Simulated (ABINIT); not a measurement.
**KZnF3 (Pm-3m): a self-consistent loop beyond G0W0, cycle by cycle**

How far does self-consistency move the gap of KZnF3 (Pm-3m)?

Program: ABINIT 10.8.3. Level of theory: LDA and many-body steps on it, plane waves. Results are calculated unless marked as measured.

Report form: the programs' logs are mostly left out.

## Step 1: Set-up

The structure is cubic, space group Pm-3m (No. 221). Conventional cell: a = 4.050 Å, b = 4.050 Å, c = 4.050 Å, α = 90.00°, β = 90.00°, γ = 90.00°. Nearest to K lie 12 F at 2.86 Å. Nearest to Zn lie 6 F at 2.03 Å. Nearest to F lie 2 Zn at 2.03 Å and 4 K at 2.86 Å. Farther neighbours and most contacts between anions are not listed.

The cell and positions come from the Crystallography Open Database and are kept as given unless a step says otherwise.

## Step 2: Empty states on the mesh, 2×2×2 mesh, 56 bands

This step: ABINIT 10.8.3; DFT, LDA, plane waves, norm-conserving pseudopotentials.

The sums over transitions need many empty states on a uniform mesh; this step solves for them.

Input file run.abi:

```
acell 3*1.0 Angstrom
rprim 
  4.050000000000 0.000000000000 0.000000000000
  0.000000000000 4.050000000000 0.000000000000
  0.000000000000 0.000000000000 4.050000000000
ntypat 3
znucl 19 30 9
natom 5
typat 1 2 3 3 3
xred 
  0.000000000000 0.000000000000 0.000000000000
  0.500000000000 0.500000000000 0.500000000000
  0.500000000000 0.500000000000 0.000000000000
  0.000000000000 0.500000000000 0.500000000000
  0.500000000000 0.000000000000 0.500000000000
pp_dirpath "pseudos"
pseudos "K.upf, Zn.upf, F.upf"
ecut 36
ngkpt 2 2 2
nshiftk 1
shiftk 0 0 0
kptopt 1
chksymbreak 0
iscf -2
irdden 1
istwfk *1
nband 56
nbdbuf 4
tolwfr 1e-09
nstep 60
prtvol 0
indata_prefix "in"
outdata_prefix "out"
tmpdata_prefix "tmp"
```

Launch:

```
> OMP_NUM_THREADS=1 mpirun -n 4 abinit run.abi > log
```

Wall time 10 s (4 MPI ranks of Arm Neoverse V2, shared host); peak memory 0.28 GiB.

Numbers from this step:

```yaml
gap: 3.736 eV
k_of_the_valence_top: 0.5, 0.5, 0.5
k_of_the_conduction_bottom: 0, 0, 0
least_direct_gap: 5.433 eV
k_points_computed: 4
lowest_point_of_the_top_converged_band_above_the_valence_top: 28.69 eV
```

On this mesh the gap is 3.736 eV.

The density comes from a self-consistent run that is not shown.

## Step 3: Screening, 2×2×2 mesh, 52 bands, screening to 87.1 eV

The RPA dielectric matrix is built and inverted for each q.

This step: RPA screening on LDA, plane waves, norm-conserving pseudopotentials.

run.abi, as its differences from that of step 2:

```diff
@@ -23,10 +23,11 @@
 chksymbreak 0
-iscf -2
-irdden 1
 istwfk *1
-nband 56
-nbdbuf 4
-tolwfr 1e-09
-nstep 60
-prtvol 0
+occopt 1
+irdwfk 1
+optdriver 3
+nband 52
+ecuteps 3.2
+inclvkb 2
+awtr 1
+symchi 1
 indata_prefix "in"
```

Elapsed: 5.2 s, on 4 MPI ranks; peak memory 0.55 GiB.

This step gave:

- ε∞ with local fields, on this mesh, along the program's q direction: 2.341
- the same without local fields: 2.452
- plasma frequency: 32.22 eV
- plane waves in the screening matrix: 123

Local fields lower ε∞ by 4 %. On a Γ-centred mesh this coarse the value itself is usually too large, while a short band sum pulls it down.

## Step 4: G0W0

The self-energy is evaluated for the states that the input lists, and the levels follow from it, in one-shot runs by the linearised quasiparticle equation.

This step: G0W0 on LDA, plane waves, norm-conserving pseudopotentials.

run.abi, as its differences from that of step 3:

```diff
@@ -26,8 +26,17 @@
 irdwfk 1
-optdriver 3
+optdriver 4
 nband 52
+gwcalctyp 0
+ecutsigx 36
+symsigma 1
+nkptgw 2
+kptgw 
+  0.5000000000 0.5000000000 0.5000000000
+  0.0000000000 0.0000000000 0.0000000000
+bdgw 
+  24 28
+  23 28
 ecuteps 3.2
-inclvkb 2
-awtr 1
-symchi 1
+irdscr 1
+ppmodel 1
 indata_prefix "in"
```

Run time: 3.6 s. Hardware: 4 MPI ranks; peak memory 0.63 GiB.

This step gave:

```yaml
g0w0_gap_on_the_points_computed: 8.346 eV
starting_gap_on_the_mesh: 3.736 eV
k_of_the_valence_top: 0.5, 0.5, 0.5
k_of_the_conduction_bottom: 0, 0, 0
z_at_the_valence_top: 0.819
z_at_the_conduction_bottom: 0.877
least_direct_g0w0_gap_on_the_computed_points: 9.701 eV
```

The gap on the mesh goes from 3.74 eV to 8.35 eV, a correction of +4.61 eV.

## Step 5: QSGW, cycle 1

This step: QSGW on LDA, plane waves, norm-conserving pseudopotentials.

run.abi, as its differences from that of step 4:

```diff
@@ -28,12 +28,16 @@
 nband 52
-gwcalctyp 0
+gwcalctyp 28
 ecutsigx 36
-symsigma 1
-nkptgw 2
+symsigma 0
+nkptgw 4
 kptgw 
+  0.0000000000 0.0000000000 0.0000000000
+  0.5000000000 0.0000000000 0.0000000000
+  0.5000000000 0.5000000000 0.0000000000
   0.5000000000 0.5000000000 0.5000000000
-  0.0000000000 0.0000000000 0.0000000000
 bdgw 
-  24 28
-  23 28
+  12 32
+  12 32
+  12 32
+  12 32
 ecuteps 3.2
@@ -41,2 +45,3 @@
 ppmodel 1
+rhoqpmix 0.3
 indata_prefix "in"
```

Elapsed: 11 s, on 4 MPI ranks; peak memory 1.1 GiB.

This step gave:

```yaml
quasiparticle_gap_on_the_mesh: 8.912 eV
gap_of_the_density_functional_on_the_mesh: 3.736 eV
k_of_the_valence_top: 0.5, 0.5, 0
k_of_the_conduction_bottom: 0, 0, 0
z_at_the_valence_top: 1
z_at_the_conduction_bottom: 1
least_direct_quasiparticle_gap_on_the_computed_points: 10.41 eV
```

Against G0W0 in ABINIT (2×2×2 mesh, 52 bands, screening to 87.1 eV, Godby-Needs plasmon pole), the gap moves by +0.566 eV.

## Step 6: Screening, 2×2×2 mesh, 52 bands, screening to 87.1 eV

This step: RPA screening on LDA, plane waves, norm-conserving pseudopotentials.

run.abi, as its differences from that of step 5:

```diff
@@ -26,22 +26,13 @@
 irdwfk 1
-optdriver 4
+optdriver 3
 nband 52
+ecuteps 3.2
+inclvkb 2
+awtr 1
+symchi 1
 gwcalctyp 28
-ecutsigx 36
-symsigma 0
-nkptgw 4
-kptgw 
-  0.0000000000 0.0000000000 0.0000000000
-  0.5000000000 0.0000000000 0.0000000000
-  0.5000000000 0.5000000000 0.0000000000
-  0.5000000000 0.5000000000 0.5000000000
-bdgw 
-  12 32
-  12 32
-  12 32
-  12 32
-ecuteps 3.2
-irdscr 1
-ppmodel 1
-rhoqpmix 0.3
+mbpt_sciss 5.606 eV
+nqptdm 1
+qptdm 
+  0 0 0
 indata_prefix "in"
```

Elapsed: 4.6 s, on 4 MPI ranks; peak memory 0.49 GiB.

This step gave:

| Quantity | Value |
| --- | --- |
| ε∞ with local fields, on this mesh, along the program's q direction | 1.926 |
| the same without local fields | 1.999 |
| plasma frequency | 32.22 eV |
| plane waves in the screening matrix | 123 |

This screening uses the functional's bands under a rigid shift, the mean opening of the cycle before.

## Step 7: Screening, 2×2×2 mesh, 52 bands, screening to 87.1 eV

This step: RPA screening on LDA from quasiparticle energies and orbitals, plane waves, norm-conserving pseudopotentials.

run.abi, as its differences from that of step 6:

```diff
@@ -32,7 +32,9 @@
 symchi 1
+irdqps 1
 gwcalctyp 28
-mbpt_sciss 5.606 eV
-nqptdm 1
+nqptdm 3
 qptdm 
-  0 0 0
+  0.5000000000 0.0000000000 0.0000000000
+  0.5000000000 0.5000000000 0.0000000000
+  0.5000000000 0.5000000000 0.5000000000
 indata_prefix "in"
```

Input file mrgscr.stdin:

```
2
merged
q0_SCR
out_SCR
1
```

Launch:

```
> OMP_NUM_THREADS=1 mpirun -n 4 abinit run.abi > log; mrgscr < mrgscr.stdin
```

Elapsed: 3.3 s, on 4 MPI ranks; peak memory 0.48 GiB.

This step gave:

```
plasma frequency                    : 32.22 eV
plane waves in the screening matrix : 123
```

This screening reads the quasiparticle levels of the cycle before.

## Step 8: QSGW, cycle 2

The corrected levels of the last cycle go back in.

This step: QSGW on LDA, plane waves, norm-conserving pseudopotentials.

run.abi, as its differences from that of step 7:

```diff
@@ -26,12 +26,10 @@
 irdwfk 1
-optdriver 3
+optdriver 4
 nband 52
-ecuteps 3.2
-inclvkb 2
-awtr 1
-symchi 1
-irdqps 1
 gwcalctyp 28
-nqptdm 3
-qptdm 
+ecutsigx 36
+symsigma 0
+nkptgw 4
+kptgw 
+  0.0000000000 0.0000000000 0.0000000000
   0.5000000000 0.0000000000 0.0000000000
@@ -39,2 +37,12 @@
   0.5000000000 0.5000000000 0.5000000000
+bdgw 
+  12 32
+  12 32
+  12 32
+  12 32
+ecuteps 3.2
+irdscr 1
+ppmodel 1
+irdqps 1
+rhoqpmix 0.3
 indata_prefix "in"
```

Launch:

```
> OMP_NUM_THREADS=1 mpirun -n 4 abinit run.abi > log
```

Run time: 11 s. Hardware: 4 MPI ranks; peak memory 1.1 GiB.

This step gave:

* quasiparticle gap on the mesh: 10.05 eV
* gap of the density functional on the mesh: 3.736 eV
* k of the valence top: 0.5, 0.5, 0
* k of the conduction bottom: 0, 0, 0
* least direct quasiparticle gap on the computed points: 11.53 eV

Against the cycle before, the gap moves by +1.136 eV.

## Step 9: Screening, 2×2×2 mesh, 52 bands, screening to 87.1 eV

This step: RPA screening on LDA, plane waves, norm-conserving pseudopotentials.

run.abi, as its differences from that of step 8:

```diff
@@ -26,23 +26,13 @@
 irdwfk 1
-optdriver 4
+optdriver 3
 nband 52
+ecuteps 3.2
+inclvkb 2
+awtr 1
+symchi 1
 gwcalctyp 28
-ecutsigx 36
-symsigma 0
-nkptgw 4
-kptgw 
-  0.0000000000 0.0000000000 0.0000000000
-  0.5000000000 0.0000000000 0.0000000000
-  0.5000000000 0.5000000000 0.0000000000
-  0.5000000000 0.5000000000 0.5000000000
-bdgw 
-  12 32
-  12 32
-  12 32
-  12 32
-ecuteps 3.2
-irdscr 1
-ppmodel 1
-irdqps 1
-rhoqpmix 0.3
+mbpt_sciss 6.682 eV
+nqptdm 1
+qptdm 
+  0 0 0
 indata_prefix "in"
```

The job ended after 4.6 s (4 MPI ranks; peak memory 0.49 GiB; 18 s of CPU time).

Numbers from this step:

```
ε∞ with local fields, on this mesh, along the program's q direction : 1.877
the same without local fields                                       : 1.945
plasma frequency                                                    : 32.22 eV
plane waves in the screening matrix                                 : 123
```

This screening uses the functional's bands under a rigid shift, the mean opening of the cycle before.

## Step 10: Screening, 2×2×2 mesh, 52 bands, screening to 87.1 eV

This step: RPA screening on LDA from quasiparticle energies and orbitals, plane waves, norm-conserving pseudopotentials.

run.abi, as its differences from that of step 9:

```diff
@@ -32,7 +32,9 @@
 symchi 1
+irdqps 1
 gwcalctyp 28
-mbpt_sciss 6.682 eV
-nqptdm 1
+nqptdm 3
 qptdm 
-  0 0 0
+  0.5000000000 0.0000000000 0.0000000000
+  0.5000000000 0.5000000000 0.0000000000
+  0.5000000000 0.5000000000 0.5000000000
 indata_prefix "in"
```

mrgscr.stdin is that of step 7.

Launch:

```
> OMP_NUM_THREADS=1 mpirun -n 4 abinit run.abi > log; mrgscr < mrgscr.stdin
```

Wall time 3.3 s (4 MPI ranks); peak memory 0.48 GiB.

Numbers from this step:

```yaml
plasma_frequency: 32.22 eV
plane_waves_in_the_screening_matrix: 123
```

This screening reads the quasiparticle levels of the cycle before.

## Step 11: QSGW, cycle 3

This step: QSGW on LDA, plane waves, norm-conserving pseudopotentials.

run.abi, as its differences from that of step 10:

```diff
@@ -26,12 +26,10 @@
 irdwfk 1
-optdriver 3
+optdriver 4
 nband 52
-ecuteps 3.2
-inclvkb 2
-awtr 1
-symchi 1
-irdqps 1
 gwcalctyp 28
-nqptdm 3
-qptdm 
+ecutsigx 36
+symsigma 0
+nkptgw 4
+kptgw 
+  0.0000000000 0.0000000000 0.0000000000
   0.5000000000 0.0000000000 0.0000000000
@@ -39,2 +37,12 @@
   0.5000000000 0.5000000000 0.5000000000
+bdgw 
+  12 32
+  12 32
+  12 32
+  12 32
+ecuteps 3.2
+irdscr 1
+ppmodel 1
+irdqps 1
+rhoqpmix 0.3
 indata_prefix "in"
```

Launch:

```
> OMP_NUM_THREADS=1 mpirun -n 4 abinit run.abi > log
```

Wall time 11 s (4 MPI ranks); peak memory 1.1 GiB.

Numbers from this step:

| Property | Result |
| --- | --- |
| quasiparticle gap on the mesh | 10.25 eV |
| gap of the density functional on the mesh | 3.736 eV |
| k of the valence top | 0.5, 0.5, 0 |
| k of the conduction bottom | 0, 0, 0 |
| least direct quasiparticle gap on the computed points | 11.70 eV |

Against the cycle before, the gap moves by +0.205 eV.

## Step 12: Screening, 2×2×2 mesh, 52 bands, screening to 87.1 eV

This step: RPA screening on LDA, plane waves, norm-conserving pseudopotentials.

run.abi, as its differences from that of step 11:

```diff
@@ -26,23 +26,13 @@
 irdwfk 1
-optdriver 4
+optdriver 3
 nband 52
+ecuteps 3.2
+inclvkb 2
+awtr 1
+symchi 1
 gwcalctyp 28
-ecutsigx 36
-symsigma 0
-nkptgw 4
-kptgw 
-  0.0000000000 0.0000000000 0.0000000000
-  0.5000000000 0.0000000000 0.0000000000
-  0.5000000000 0.5000000000 0.0000000000
-  0.5000000000 0.5000000000 0.5000000000
-bdgw 
-  12 32
-  12 32
-  12 32
-  12 32
-ecuteps 3.2
-irdscr 1
-ppmodel 1
-irdqps 1
-rhoqpmix 0.3
+mbpt_sciss 6.857 eV
+nqptdm 1
+qptdm 
+  0 0 0
 indata_prefix "in"
```

Wall time 4.7 s (4 MPI ranks); peak memory 0.49 GiB.

Numbers from this step:

```
ε∞ with local fields, on this mesh, along the program's q direction : 1.869
the same without local fields                                       : 1.937
plasma frequency                                                    : 32.22 eV
plane waves in the screening matrix                                 : 123
```

This screening uses the functional's bands under a rigid shift, the mean opening of the cycle before.

## Step 13: Screening, 2×2×2 mesh, 52 bands, screening to 87.1 eV

This step: RPA screening on LDA from quasiparticle energies and orbitals, plane waves, norm-conserving pseudopotentials.

run.abi, as its differences from that of step 12:

```diff
@@ -32,7 +32,9 @@
 symchi 1
+irdqps 1
 gwcalctyp 28
-mbpt_sciss 6.857 eV
-nqptdm 1
+nqptdm 3
 qptdm 
-  0 0 0
+  0.5000000000 0.0000000000 0.0000000000
+  0.5000000000 0.5000000000 0.0000000000
+  0.5000000000 0.5000000000 0.5000000000
 indata_prefix "in"
```

mrgscr.stdin is that of step 10.

Launch:

```
> OMP_NUM_THREADS=1 mpirun -n 4 abinit run.abi > log; mrgscr < mrgscr.stdin
```

It took 3.3 s on 4 MPI ranks; peak memory 0.48 GiB.

Numbers from this step:

- plasma frequency: 32.22 eV
- plane waves in the screening matrix: 123

This screening reads the quasiparticle levels of the cycle before.

## Step 14: QSGW, cycle 4

This step: QSGW on LDA, plane waves, norm-conserving pseudopotentials.

run.abi, as its differences from that of step 13:

```diff
@@ -26,12 +26,10 @@
 irdwfk 1
-optdriver 3
+optdriver 4
 nband 52
-ecuteps 3.2
-inclvkb 2
-awtr 1
-symchi 1
-irdqps 1
 gwcalctyp 28
-nqptdm 3
-qptdm 
+ecutsigx 36
+symsigma 0
+nkptgw 4
+kptgw 
+  0.0000000000 0.0000000000 0.0000000000
   0.5000000000 0.0000000000 0.0000000000
@@ -39,2 +37,12 @@
   0.5000000000 0.5000000000 0.5000000000
+bdgw 
+  12 32
+  12 32
+  12 32
+  12 32
+ecuteps 3.2
+irdscr 1
+ppmodel 1
+irdqps 1
+rhoqpmix 0.3
 indata_prefix "in"
```

Launch:

```
> OMP_NUM_THREADS=1 mpirun -n 4 abinit run.abi > log
```

Run time: 11 s. Hardware: 4 MPI ranks; peak memory 1.1 GiB; 44 s of CPU time.

This step gave:

* quasiparticle gap on the mesh: 10.21 eV
* gap of the density functional on the mesh: 3.736 eV
* k of the valence top: 0.5, 0.5, 0
* k of the conduction bottom: 0, 0, 0
* least direct quasiparticle gap on the computed points: 11.63 eV

Against the cycle before, the gap moves by −0.039 eV.

## Step 15: Screening, 2×2×2 mesh, 52 bands, screening to 87.1 eV

This step: RPA screening on LDA, plane waves, norm-conserving pseudopotentials.

run.abi, as its differences from that of step 14:

```diff
@@ -26,23 +26,13 @@
 irdwfk 1
-optdriver 4
+optdriver 3
 nband 52
+ecuteps 3.2
+inclvkb 2
+awtr 1
+symchi 1
 gwcalctyp 28
-ecutsigx 36
-symsigma 0
-nkptgw 4
-kptgw 
-  0.0000000000 0.0000000000 0.0000000000
-  0.5000000000 0.0000000000 0.0000000000
-  0.5000000000 0.5000000000 0.0000000000
-  0.5000000000 0.5000000000 0.5000000000
-bdgw 
-  12 32
-  12 32
-  12 32
-  12 32
-ecuteps 3.2
-irdscr 1
-ppmodel 1
-irdqps 1
-rhoqpmix 0.3
+mbpt_sciss 6.808 eV
+nqptdm 1
+qptdm 
+  0 0 0
 indata_prefix "in"
```

It took 4.6 s on 4 MPI ranks; peak memory 0.55 GiB; 18 s of CPU time.

This step gave:

| Item | Value |
| --- | --- |
| ε∞ with local fields, on this mesh, along the program's q direction | 1.871 |
| the same without local fields | 1.939 |
| plasma frequency | 32.22 eV |
| plane waves in the screening matrix | 123 |

This screening uses the functional's bands under a rigid shift, the mean opening of the cycle before.

## Step 16: Screening, 2×2×2 mesh, 52 bands, screening to 87.1 eV

This step: RPA screening on LDA from quasiparticle energies and orbitals, plane waves, norm-conserving pseudopotentials.

run.abi, as its differences from that of step 15:

```diff
@@ -32,7 +32,9 @@
 symchi 1
+irdqps 1
 gwcalctyp 28
-mbpt_sciss 6.808 eV
-nqptdm 1
+nqptdm 3
 qptdm 
-  0 0 0
+  0.5000000000 0.0000000000 0.0000000000
+  0.5000000000 0.5000000000 0.0000000000
+  0.5000000000 0.5000000000 0.5000000000
 indata_prefix "in"
```

mrgscr.stdin is that of step 13.

Launch:

```
> OMP_NUM_THREADS=1 mpirun -n 4 abinit run.abi > log; mrgscr < mrgscr.stdin
```

The job ended after 3.3 s (4 MPI ranks; peak memory 0.48 GiB).

Numbers from this step:

| Quantity | Value |
| --- | --- |
| plasma frequency | 32.22 eV |
| plane waves in the screening matrix | 123 |

This screening reads the quasiparticle levels of the cycle before.

## Step 17: QSGW, cycle 5

This step: QSGW on LDA, plane waves, norm-conserving pseudopotentials.

run.abi, as its differences from that of step 16:

```diff
@@ -26,12 +26,10 @@
 irdwfk 1
-optdriver 3
+optdriver 4
 nband 52
-ecuteps 3.2
-inclvkb 2
-awtr 1
-symchi 1
-irdqps 1
 gwcalctyp 28
-nqptdm 3
-qptdm 
+ecutsigx 36
+symsigma 0
+nkptgw 4
+kptgw 
+  0.0000000000 0.0000000000 0.0000000000
   0.5000000000 0.0000000000 0.0000000000
@@ -39,2 +37,12 @@
   0.5000000000 0.5000000000 0.5000000000
+bdgw 
+  12 32
+  12 32
+  12 32
+  12 32
+ecuteps 3.2
+irdscr 1
+ppmodel 1
+irdqps 1
+rhoqpmix 0.3
 indata_prefix "in"
```

Launch:

```
> OMP_NUM_THREADS=1 mpirun -n 4 abinit run.abi > log
```

Run time: 11 s. Hardware: 4 MPI ranks; peak memory 1.1 GiB; 45 s of CPU time.

Numbers from this step:

```
quasiparticle gap on the mesh                         : 10.13 eV
gap of the density functional on the mesh             : 3.736 eV
k of the valence top                                  : 0.5, 0.5, 0
k of the conduction bottom                            : 0, 0, 0
least direct quasiparticle gap on the computed points : 11.54 eV
```

Against the cycle before, the gap moves by −0.080 eV.

## Step 18: Screening, 2×2×2 mesh, 52 bands, screening to 87.1 eV

This step: RPA screening on LDA, plane waves, norm-conserving pseudopotentials.

run.abi, as its differences from that of step 17:

```diff
@@ -26,23 +26,13 @@
 irdwfk 1
-optdriver 4
+optdriver 3
 nband 52
+ecuteps 3.2
+inclvkb 2
+awtr 1
+symchi 1
 gwcalctyp 28
-ecutsigx 36
-symsigma 0
-nkptgw 4
-kptgw 
-  0.0000000000 0.0000000000 0.0000000000
-  0.5000000000 0.0000000000 0.0000000000
-  0.5000000000 0.5000000000 0.0000000000
-  0.5000000000 0.5000000000 0.5000000000
-bdgw 
-  12 32
-  12 32
-  12 32
-  12 32
-ecuteps 3.2
-irdscr 1
-ppmodel 1
-irdqps 1
-rhoqpmix 0.3
+mbpt_sciss 6.727 eV
+nqptdm 1
+qptdm 
+  0 0 0
 indata_prefix "in"
```

Wall time 4.6 s (4 MPI ranks); peak memory 0.49 GiB.

Numbers from this step:

```yaml
eps_infinity_with_local_fields_on_this_mesh_along_the_program_s_q_direction: 1.875
the_same_without_local_fields: 1.943
plasma_frequency: 32.22 eV
plane_waves_in_the_screening_matrix: 123
```

This screening uses the functional's bands under a rigid shift, the mean opening of the cycle before.

## Step 19: Screening, 2×2×2 mesh, 52 bands, screening to 87.1 eV

This step: RPA screening on LDA from quasiparticle energies and orbitals, plane waves, norm-conserving pseudopotentials.

run.abi, as its differences from that of step 18:

```diff
@@ -32,7 +32,9 @@
 symchi 1
+irdqps 1
 gwcalctyp 28
-mbpt_sciss 6.727 eV
-nqptdm 1
+nqptdm 3
 qptdm 
-  0 0 0
+  0.5000000000 0.0000000000 0.0000000000
+  0.5000000000 0.5000000000 0.0000000000
+  0.5000000000 0.5000000000 0.5000000000
 indata_prefix "in"
```

mrgscr.stdin is that of step 16.

Launch:

```
> OMP_NUM_THREADS=1 mpirun -n 4 abinit run.abi > log; mrgscr < mrgscr.stdin
```

It took 3.3 s on 4 MPI ranks; peak memory 0.48 GiB.

This step gave:

```yaml
plasma_frequency: 32.22 eV
plane_waves_in_the_screening_matrix: 123
```

This screening reads the quasiparticle levels of the cycle before.

## Step 20: QSGW, cycle 6

This step: QSGW on LDA, plane waves, norm-conserving pseudopotentials.

run.abi, as its differences from that of step 19:

```diff
@@ -26,12 +26,10 @@
 irdwfk 1
-optdriver 3
+optdriver 4
 nband 52
-ecuteps 3.2
-inclvkb 2
-awtr 1
-symchi 1
-irdqps 1
 gwcalctyp 28
-nqptdm 3
-qptdm 
+ecutsigx 36
+symsigma 0
+nkptgw 4
+kptgw 
+  0.0000000000 0.0000000000 0.0000000000
   0.5000000000 0.0000000000 0.0000000000
@@ -39,2 +37,12 @@
   0.5000000000 0.5000000000 0.5000000000
+bdgw 
+  12 32
+  12 32
+  12 32
+  12 32
+ecuteps 3.2
+irdscr 1
+ppmodel 1
+irdqps 1
+rhoqpmix 0.3
 indata_prefix "in"
```

Launch:

```
> OMP_NUM_THREADS=1 mpirun -n 4 abinit run.abi > log
```

Wall time 11 s (4 MPI ranks); peak memory 1.1 GiB; 44 s of CPU time.

Numbers from this step:

```
quasiparticle gap on the mesh                         : 10.07 eV
gap of the density functional on the mesh             : 3.736 eV
k of the valence top                                  : 0.5, 0.5, 0
k of the conduction bottom                            : 0, 0, 0
least direct quasiparticle gap on the computed points : 11.46 eV
```

Against the cycle before, the gap moves by −0.063 eV.

(Part 1 of 2 ends here.)

[Paths, hosts, dates, memory and timing lines, banners, echoed tables and standing remarks are left out of the program output.]

[Logs are printed without paths, hosts, clocks, repeated set-up lines and the standing remarks that a program may print on its own settings, such as how far it seeks lower states.]

[Runs of the session that timed out or met a known fault of the program may be left out.]

[Hosts, paths, dates, database ids (printed as entryN), source tags and the programs' standing remarks are cut or masked in the printed files.]

[G0W0 gaps are taken among the corrected bands and points alone; a level outside them can change the order at an edge.]

[Where the unnamed code stands beside ABINIT at settings called matched, ABINIT's density can come from a denser mesh and the files from another edition; pairs whose starting gaps differed by over 0.03 eV were left out, so agreement reads better than it is.]
